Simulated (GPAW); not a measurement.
# 1 ML Cr on Ta(001), 1 substrate layers: a ladder in the plane-wave cutoff, part 2 of 2

Wanted: the cheapest choice of the plane-wave cutoff that holds the magnetic results of 1 ML Cr on Ta(001), 1 substrate layers.

GPAW 26.7.0; RPBE; plane waves with GPAW's PAW setups, scalar-relativistic.

So far, largest spin moment in the augmentation sphere (μB): step 2 (rung 1 (250 eV), start ferro +) 2.56; step 3 (rung 1 (250 eV), start antiferro q=(0,1/2,0) +-) 2.47; step 4 (rung 2 (325 eV), start ferro +) 2.59; step 5 (rung 2 (325 eV), start antiferro q=(0,1/2,0) +-) 2.48; step 6 (rung 3 (400 eV), start ferro +) 2.60.

### Step 7. Rung 3 (400 eV), start antiferro q=(0,1/2,0) +-

order2.py reads:

```python
import json
import numpy as np
from ase import Atoms
from ase.parallel import paropen, parprint
from gpaw import GPAW

atoms = Atoms(['Ta', 'Ta', 'Cr', 'Cr'],
    cell=[[3.30256, 0.0, 0.0],
         [0.0, 6.60512, 0.0],
         [0.0, 0.0, 15.375108]],
    scaled_positions=[[0.0, 0.0, 0.455281],
         [0.0, 0.5, 0.455281],
         [0.5, 0.25, 0.544719],
         [0.5, 0.75, 0.544719]],
    pbc=True,
    magmoms=[0.0, 0.0, 2.5, -2.5])
atoms.calc = GPAW(mode={'name': 'pw', 'ecut': 400},
    xc='RPBE',
    kpts={'size': (8, 4, 1), 'gamma': True},
    occupations={'name': 'fermi-dirac', 'width': 0.005},
    convergence={'density': 1e-05, 'energy': 1e-05},
    maxiter=200,
    symmetry={'tolerance': 1e-4},
    txt='order2.txt')
e = atoms.get_potential_energy(force_consistent=True)
res = {'free_energy': e, 'energy_sigma0': atoms.get_potential_energy(), 'fermi_energy': atoms.calc.get_fermi_level()}
res['moments'] = atoms.get_magnetic_moments().tolist()
res['total'] = atoms.get_magnetic_moment()
parprint('site moments (muB):', np.round(res['moments'], 3))
parprint(f"total moment: {res['total']:.3f} muB")
parprint(f'free energy: {e:.6f} eV')
atoms.calc.write('order2.gpw')
with paropen('results.json', 'w') as f:
    json.dump(res, f)
```

Started as:

```sh
OMP_NUM_THREADS=1 mpirun -n 2 gpaw python order2.py > order2.log
```

The log of the run:

```text
site moments (muB): [ 0.     0.     2.498 -2.498]
total moment: 0.000 muB
free energy: -28.828911 eV

--- order2.txt ---
Input parameters:
  mode=PW(ecut=400),
  convergence={'density': 1e-05, 'energy': 1e-05},
  kpts=MonkhorstPack(size=(8, 4, 1), gamma=True),
  maxiter=200,
  occupations=Occupations(name='fermi-dirac', width=0.005),
  symmetry=Symmetry(tolerance=0.0001),
  xc=XC(name='RPBE')

[...]
|         12 |        -3.159 |     1.000 |        -3.159 |     1.000 |
|         13 |        -2.329 |     1.000 |        -2.329 |     1.000 |
[...]
|         23 |         0.341 |     0.000 |         0.341 |     0.000 |
|         24 |         0.594 |     0.000 |         0.594 |     0.000 |
|         25 |         0.848 |     0.000 |         0.849 |     0.000 |
|         26 |         1.060 |     0.000 |         1.060 |     0.000 |

No gap
No difference between direct/indirect transitions

[key lines of the parts left out:]
Free energy:     -28.828911
Converged in 85 steps
dipole moment: (-23.726427, -23.726351, 0.021933)  # |e|*Ang
Fermi level: -0.987
```

Elapsed: 4.4 min, on 2 MPI ranks of Intel Xeon Platinum 8259CL at 2.50GHz (Skylake/Cascade Lake), shared host; peak memory 0.62 GiB; 8.8 min of CPU time.

Numbers from this step:

```yaml
magnetization: 0 μB
final_state: antiferromagnetic
largest_moment: 2.498 μB
```

This start lies +278.7 meV a seeded atom from the first, a change of +1.6 meV since rung 2; its largest moment is 2.50 μB.

### Step 8. Rung 4 (500 eV), start ferro +

order1.py reads:

```python
import json
import numpy as np
from ase import Atoms
from ase.parallel import paropen, parprint
from gpaw import GPAW

atoms = Atoms(['Ta', 'Cr'],
    cell=[[3.30256, 0.0, 0.0],
         [0.0, 3.30256, 0.0],
         [0.0, 0.0, 15.375108]],
    scaled_positions=[[0.0, 0.0, 0.455281],
         [0.5, 0.5, 0.544719]],
    pbc=True,
    magmoms=[0.0, 2.5])
atoms.calc = GPAW(mode={'name': 'pw', 'ecut': 500},
    xc='RPBE',
    kpts={'size': (8, 8, 1), 'gamma': True},
    occupations={'name': 'fermi-dirac', 'width': 0.005},
    convergence={'density': 1e-05, 'energy': 1e-05},
    maxiter=200,
    symmetry={'tolerance': 1e-4},
    txt='order1.txt')
e = atoms.get_potential_energy(force_consistent=True)
res = {'free_energy': e, 'energy_sigma0': atoms.get_potential_energy(), 'fermi_energy': atoms.calc.get_fermi_level()}
res['moments'] = atoms.get_magnetic_moments().tolist()
res['total'] = atoms.get_magnetic_moment()
parprint('site moments (muB):', np.round(res['moments'], 3))
parprint(f"total moment: {res['total']:.3f} muB")
parprint(f'free energy: {e:.6f} eV')
atoms.calc.write('order1.gpw')
with paropen('results.json', 'w') as f:
    json.dump(res, f)
```

Started as:

```sh
OMP_NUM_THREADS=1 mpirun -n 2 gpaw python order1.py > order1.log
```

The log of the run:

```text
site moments (muB): [-1.055  2.605]
total moment: 1.280 muB
free energy: -14.728482 eV

--- order1.txt ---
Input parameters:
  mode=PW(ecut=500),
  convergence={'density': 1e-05, 'energy': 1e-05},
  kpts=MonkhorstPack(size=(8, 8, 1), gamma=True),
  maxiter=200,
  occupations=Occupations(name='fermi-dirac', width=0.005),
  symmetry=Symmetry(tolerance=0.0001),
  xc=XC(name='RPBE')

Diagonalizing LCAO Hamiltonian
[...]
|          4 |        -6.177 |     1.000 |        -6.508 |     1.000 |
|          5 |        -3.482 |     1.000 |        -3.285 |     1.000 |
[...]
|         13 |         1.672 |     0.000 |         1.561 |     0.000 |
|         14 |         1.672 |     0.000 |         1.561 |     0.000 |
|         15 |         2.283 |     0.000 |         2.437 |     0.000 |
|         16 |         3.027 |     0.000 |         3.029 |     0.000 |

No gap
No difference between direct/indirect transitions

[key lines of the parts left out:]
Free energy:     -14.728482
Converged in 23 steps
dipole moment: (-11.848223, -11.848223, 0.012775)  # |e|*Ang
Fermi level: -0.695
```

Wall time 43 s (2 MPI ranks); peak memory 0.5 GiB.

Read from the output:

```yaml
magnetization: 1.280 μB
final_state: ferrimagnetic
largest_moment: 2.605 μB
```

The largest moment is that of rung 3, at 1.5 times its CPU time.

### Step 9. Rung 4 (500 eV), start antiferro q=(0,1/2,0) +-

order2.py is the script of step 7 with these lines changed:

```diff
@@ -16,3 +16,3 @@
     magmoms=[0.0, 0.0, 2.5, -2.5])
-atoms.calc = GPAW(mode={'name': 'pw', 'ecut': 400},
+atoms.calc = GPAW(mode={'name': 'pw', 'ecut': 500},
     xc='RPBE',
```

Started as:

```sh
OMP_NUM_THREADS=1 mpirun -n 2 gpaw python order2.py > order2.log
```

The log of the run:

```text
site moments (muB): [ 0.   0.   2.5 -2.5]
total moment: -0.000 muB
free energy: -28.898829 eV

--- order2.txt ---
Input parameters:
  mode=PW(ecut=500),
  convergence={'density': 1e-05, 'energy': 1e-05},
  kpts=MonkhorstPack(size=(8, 4, 1), gamma=True),
  maxiter=200,
  occupations=Occupations(name='fermi-dirac', width=0.005),
  symmetry=Symmetry(tolerance=0.0001),
  xc=XC(name='RPBE')

Diagonalizing LCAO Hamiltonian
[...]
|         12 |        -3.159 |     1.000 |        -3.159 |     1.000 |
|         13 |        -2.331 |     1.000 |        -2.331 |     1.000 |
[...]
|         23 |         0.341 |     0.000 |         0.341 |     0.000 |
|         24 |         0.596 |     0.000 |         0.596 |     0.000 |
|         25 |         0.848 |     0.000 |         0.848 |     0.000 |
|         26 |         1.062 |     0.000 |         1.062 |     0.000 |

No gap
No difference between direct/indirect transitions

[key lines of the parts left out:]
Free energy:     -28.898829
Converged in 74 steps
dipole moment: (-23.727359, -23.727326, 0.021862)  # |e|*Ang
Fermi level: -0.988
```

Run time: 5.9 min. Hardware: 2 MPI ranks; peak memory 0.75 GiB.

Numbers from this step:

| Quantity | Value |
| --- | --- |
| magnetization | 0 μB |
| final state | antiferromagnetic |
| largest moment | 2.500 μB |

This start lies +279.1 meV a seeded atom from the first, a change of +0.4 meV since rung 3; its largest moment is 2.50 μB.

### Step 10. Rung 5 (650 eV), start ferro +

order1.py is the script of step 8 with these lines changed:

```diff
@@ -14,3 +14,3 @@
     magmoms=[0.0, 2.5])
-atoms.calc = GPAW(mode={'name': 'pw', 'ecut': 500},
+atoms.calc = GPAW(mode={'name': 'pw', 'ecut': 650},
     xc='RPBE',
```

Started as:

```sh
OMP_NUM_THREADS=1 mpirun -n 2 gpaw python order1.py > order1.log
```

The log of the run:

```text
site moments (muB): [-1.055  2.608]
total moment: 1.281 muB
free energy: -14.742648 eV

--- order1.txt ---
Input parameters:
  mode=PW(ecut=650),
  convergence={'density': 1e-05, 'energy': 1e-05},
  kpts=MonkhorstPack(size=(8, 8, 1), gamma=True),
  maxiter=200,
  occupations=Occupations(name='fermi-dirac', width=0.005),
  symmetry=Symmetry(tolerance=0.0001),
  xc=XC(name='RPBE')

Diagonalizing LCAO Hamiltonian
[...]
|          4 |        -6.176 |     1.000 |        -6.508 |     1.000 |
|          5 |        -3.481 |     1.000 |        -3.285 |     1.000 |
[...]
|         13 |         1.673 |     0.000 |         1.561 |     0.000 |
|         14 |         1.673 |     0.000 |         1.561 |     0.000 |
|         15 |         2.280 |     0.000 |         2.437 |     0.000 |
|         16 |         3.027 |     0.000 |         3.029 |     0.000 |

No gap
No difference between direct/indirect transitions

[key lines of the parts left out:]
Free energy:     -14.742648
Converged in 23 steps
dipole moment: (-11.848249, -11.848249, 0.012837)  # |e|*Ang
Fermi level: -0.694
```

Run time: 50 s. Hardware: 2 MPI ranks; peak memory 0.53 GiB.

This step gave:

```yaml
magnetization: 1.281 μB
final_state: ferrimagnetic
largest_moment: 2.608 μB
```

The largest moment is that of rung 4, at 1.2 times its CPU time.

### Step 11. Rung 5 (650 eV), start antiferro q=(0,1/2,0) +-

order2.py is the script of step 9 with these lines changed:

```diff
@@ -16,3 +16,3 @@
     magmoms=[0.0, 0.0, 2.5, -2.5])
-atoms.calc = GPAW(mode={'name': 'pw', 'ecut': 500},
+atoms.calc = GPAW(mode={'name': 'pw', 'ecut': 650},
     xc='RPBE',
```

Started as:

```sh
OMP_NUM_THREADS=1 mpirun -n 2 gpaw python order2.py > order2.log
```

The log of the run:

```text
site moments (muB): [ 0.     0.     2.503 -2.503]
total moment: -0.000 muB
free energy: -28.926881 eV

--- order2.txt ---
Input parameters:
  mode=PW(ecut=650),
  convergence={'density': 1e-05, 'energy': 1e-05},
  kpts=MonkhorstPack(size=(8, 4, 1), gamma=True),
  maxiter=200,
  occupations=Occupations(name='fermi-dirac', width=0.005),
  symmetry=Symmetry(tolerance=0.0001),
  xc=XC(name='RPBE')

[...]
|         12 |        -3.159 |     1.000 |        -3.159 |     1.000 |
|         13 |        -2.332 |     1.000 |        -2.332 |     1.000 |
[...]
|         23 |         0.341 |     0.000 |         0.341 |     0.000 |
|         24 |         0.596 |     0.000 |         0.596 |     0.000 |
|         25 |         0.848 |     0.000 |         0.848 |     0.000 |
|         26 |         1.062 |     0.000 |         1.062 |     0.000 |

No gap
No difference between direct/indirect transitions

[key lines of the parts left out:]
Free energy:     -28.926881
Converged in 41 steps
dipole moment: (-23.727435, -23.727397, 0.021848)  # |e|*Ang
Fermi level: -0.988
```

Run time: 4.4 min. Hardware: 2 MPI ranks; peak memory 0.97 GiB.

This step gave:

```yaml
magnetization: 0 μB
final_state: antiferromagnetic
largest_moment: 2.503 μB
```

This start lies +279.2 meV a seeded atom from the first, a change of +0.1 meV since rung 4; its largest moment is 2.50 μB.

### Step 12. Rung 6 (800 eV), start ferro +

order1.py is the script of step 10 with these lines changed:

```diff
@@ -14,3 +14,3 @@
     magmoms=[0.0, 2.5])
-atoms.calc = GPAW(mode={'name': 'pw', 'ecut': 650},
+atoms.calc = GPAW(mode={'name': 'pw', 'ecut': 800},
     xc='RPBE',
```

Started as:

```sh
OMP_NUM_THREADS=1 mpirun -n 2 gpaw python order1.py > order1.log
```

The log of the run:

```text
site moments (muB): [-1.056  2.61 ]
total moment: 1.281 muB
free energy: -14.761148 eV

--- order1.txt ---
Input parameters:
  mode=PW(ecut=800),
  convergence={'density': 1e-05, 'energy': 1e-05},
  kpts=MonkhorstPack(size=(8, 8, 1), gamma=True),
  maxiter=200,
  occupations=Occupations(name='fermi-dirac', width=0.005),
  symmetry=Symmetry(tolerance=0.0001),
  xc=XC(name='RPBE')

Diagonalizing LCAO Hamiltonian
[...]
|          4 |        -6.176 |     1.000 |        -6.508 |     1.000 |
|          5 |        -3.482 |     1.000 |        -3.285 |     1.000 |
[...]
|         13 |         1.673 |     0.000 |         1.562 |     0.000 |
|         14 |         1.673 |     0.000 |         1.562 |     0.000 |
|         15 |         2.278 |     0.000 |         2.436 |     0.000 |
|         16 |         3.027 |     0.000 |         3.029 |     0.000 |

No gap
No difference between direct/indirect transitions

[key lines of the parts left out:]
Free energy:     -14.761148
Converged in 23 steps
dipole moment: (-11.848248, -11.848248, 0.012874)  # |e|*Ang
Fermi level: -0.694
```

It took 87 s on 2 MPI ranks; peak memory 0.71 GiB.

This step gave:

| Item | Value |
| --- | --- |
| magnetization | 1.281 μB |
| final state | ferrimagnetic |
| largest moment | 2.610 μB |

The largest moment is that of rung 5, at 1.8 times its CPU time.

### Step 13. Rung 6 (800 eV), start antiferro q=(0,1/2,0) +-

order2.py is the script of step 11 with these lines changed:

```diff
@@ -16,3 +16,3 @@
     magmoms=[0.0, 0.0, 2.5, -2.5])
-atoms.calc = GPAW(mode={'name': 'pw', 'ecut': 650},
+atoms.calc = GPAW(mode={'name': 'pw', 'ecut': 800},
     xc='RPBE',
```

Started as:

```sh
OMP_NUM_THREADS=1 mpirun -n 2 gpaw python order2.py > order2.log
```

The log of the run:

```text
site moments (muB): [ 0.     0.     2.505 -2.505]
total moment: 0.000 muB
free energy: -28.963745 eV

--- order2.txt ---
Input parameters:
  mode=PW(ecut=800),
  convergence={'density': 1e-05, 'energy': 1e-05},
  kpts=MonkhorstPack(size=(8, 4, 1), gamma=True),
  maxiter=200,
  occupations=Occupations(name='fermi-dirac', width=0.005),
  symmetry=Symmetry(tolerance=0.0001),
  xc=XC(name='RPBE')

[...]
|         12 |        -3.159 |     1.000 |        -3.159 |     1.000 |
|         13 |        -2.332 |     1.000 |        -2.332 |     1.000 |
[...]
|         23 |         0.341 |     0.000 |         0.341 |     0.000 |
|         24 |         0.597 |     0.000 |         0.597 |     0.000 |
|         25 |         0.848 |     0.000 |         0.848 |     0.000 |
|         26 |         1.062 |     0.000 |         1.062 |     0.000 |

No gap
No difference between direct/indirect transitions

[key lines of the parts left out:]
Free energy:     -28.963745
Converged in 58 steps
dipole moment: (-23.727447, -23.727401, 0.021806)  # |e|*Ang
Fermi level: -0.988
```

Elapsed: 9.2 min, on 2 MPI ranks; peak memory 1.2 GiB; 18 min of CPU time.

This step gave:

```
magnetization  : 0 μB
final state    : antiferromagnetic
largest moment : 2.505 μB
```

This start lies +279.3 meV a seeded atom from the first, a change of +0.1 meV since rung 5; its largest moment is 2.50 μB.

### Step 14. The rungs together

Ladder, by row:

| rung | cutoff (eV) | state from the first start | state from the second start | second less first (meV a seeded atom) | moment, first (μB) | moment, second (μB) | CPU time (s) |
| --- | --- | --- | --- | --- | --- | --- | --- |
| 1 | 250 | ferrimagnetic | antiferromagnetic | 273 | 2.564 | 2.468 | 145.6 |
| 2 | 325 | ferrimagnetic | antiferromagnetic | 277.1 | 2.592 | 2.485 | 310.8 |
| 3 | 400 | ferrimagnetic | antiferromagnetic | 278.7 | 2.603 | 2.498 | 583.7 |
| 4 | 500 | ferrimagnetic | antiferromagnetic | 279.1 | 2.605 | 2.5 | 791.7 |
| 5 | 650 | ferrimagnetic | antiferromagnetic | 279.2 | 2.608 | 2.503 | 624.6 |
| 6 | 800 | ferrimagnetic | antiferromagnetic | 279.3 | 2.61 | 2.505 | 1270 |

### Step 15. Results

```json
{"range of the moment in the table, first start": "2.56 to 2.61 μB", "range of CPU time": "2.4 min to 21 min", "range of the energy difference": "273 to 279 meV a seeded atom", "first rung from which all stay within 14 meV of the last": "1"}
```

In words: From rung 1 on the result stays within 6.3 meV of the last rung, inside the margin of 14 meV set for it, at 11 % of the last rung's cost. The first start ends lower on every rung of the table; whether functional and cell give the true order is another question.

[Logs and program files are shortened in this print: banners, set-up blocks, solver, clock and traceback lines can be left out without a mark of their own.]

[Logs are printed without paths, hosts, clocks, repeated set-up lines and the standing remarks that a program may print on its own settings, such as how far it seeks lower states.]

[Hosts, paths, dates, database ids (printed as entryN), source tags and the programs' standing remarks are cut or masked in the printed files.]

[Where a cell is said to come from a database of computed structures, the database is the Materials Project.]
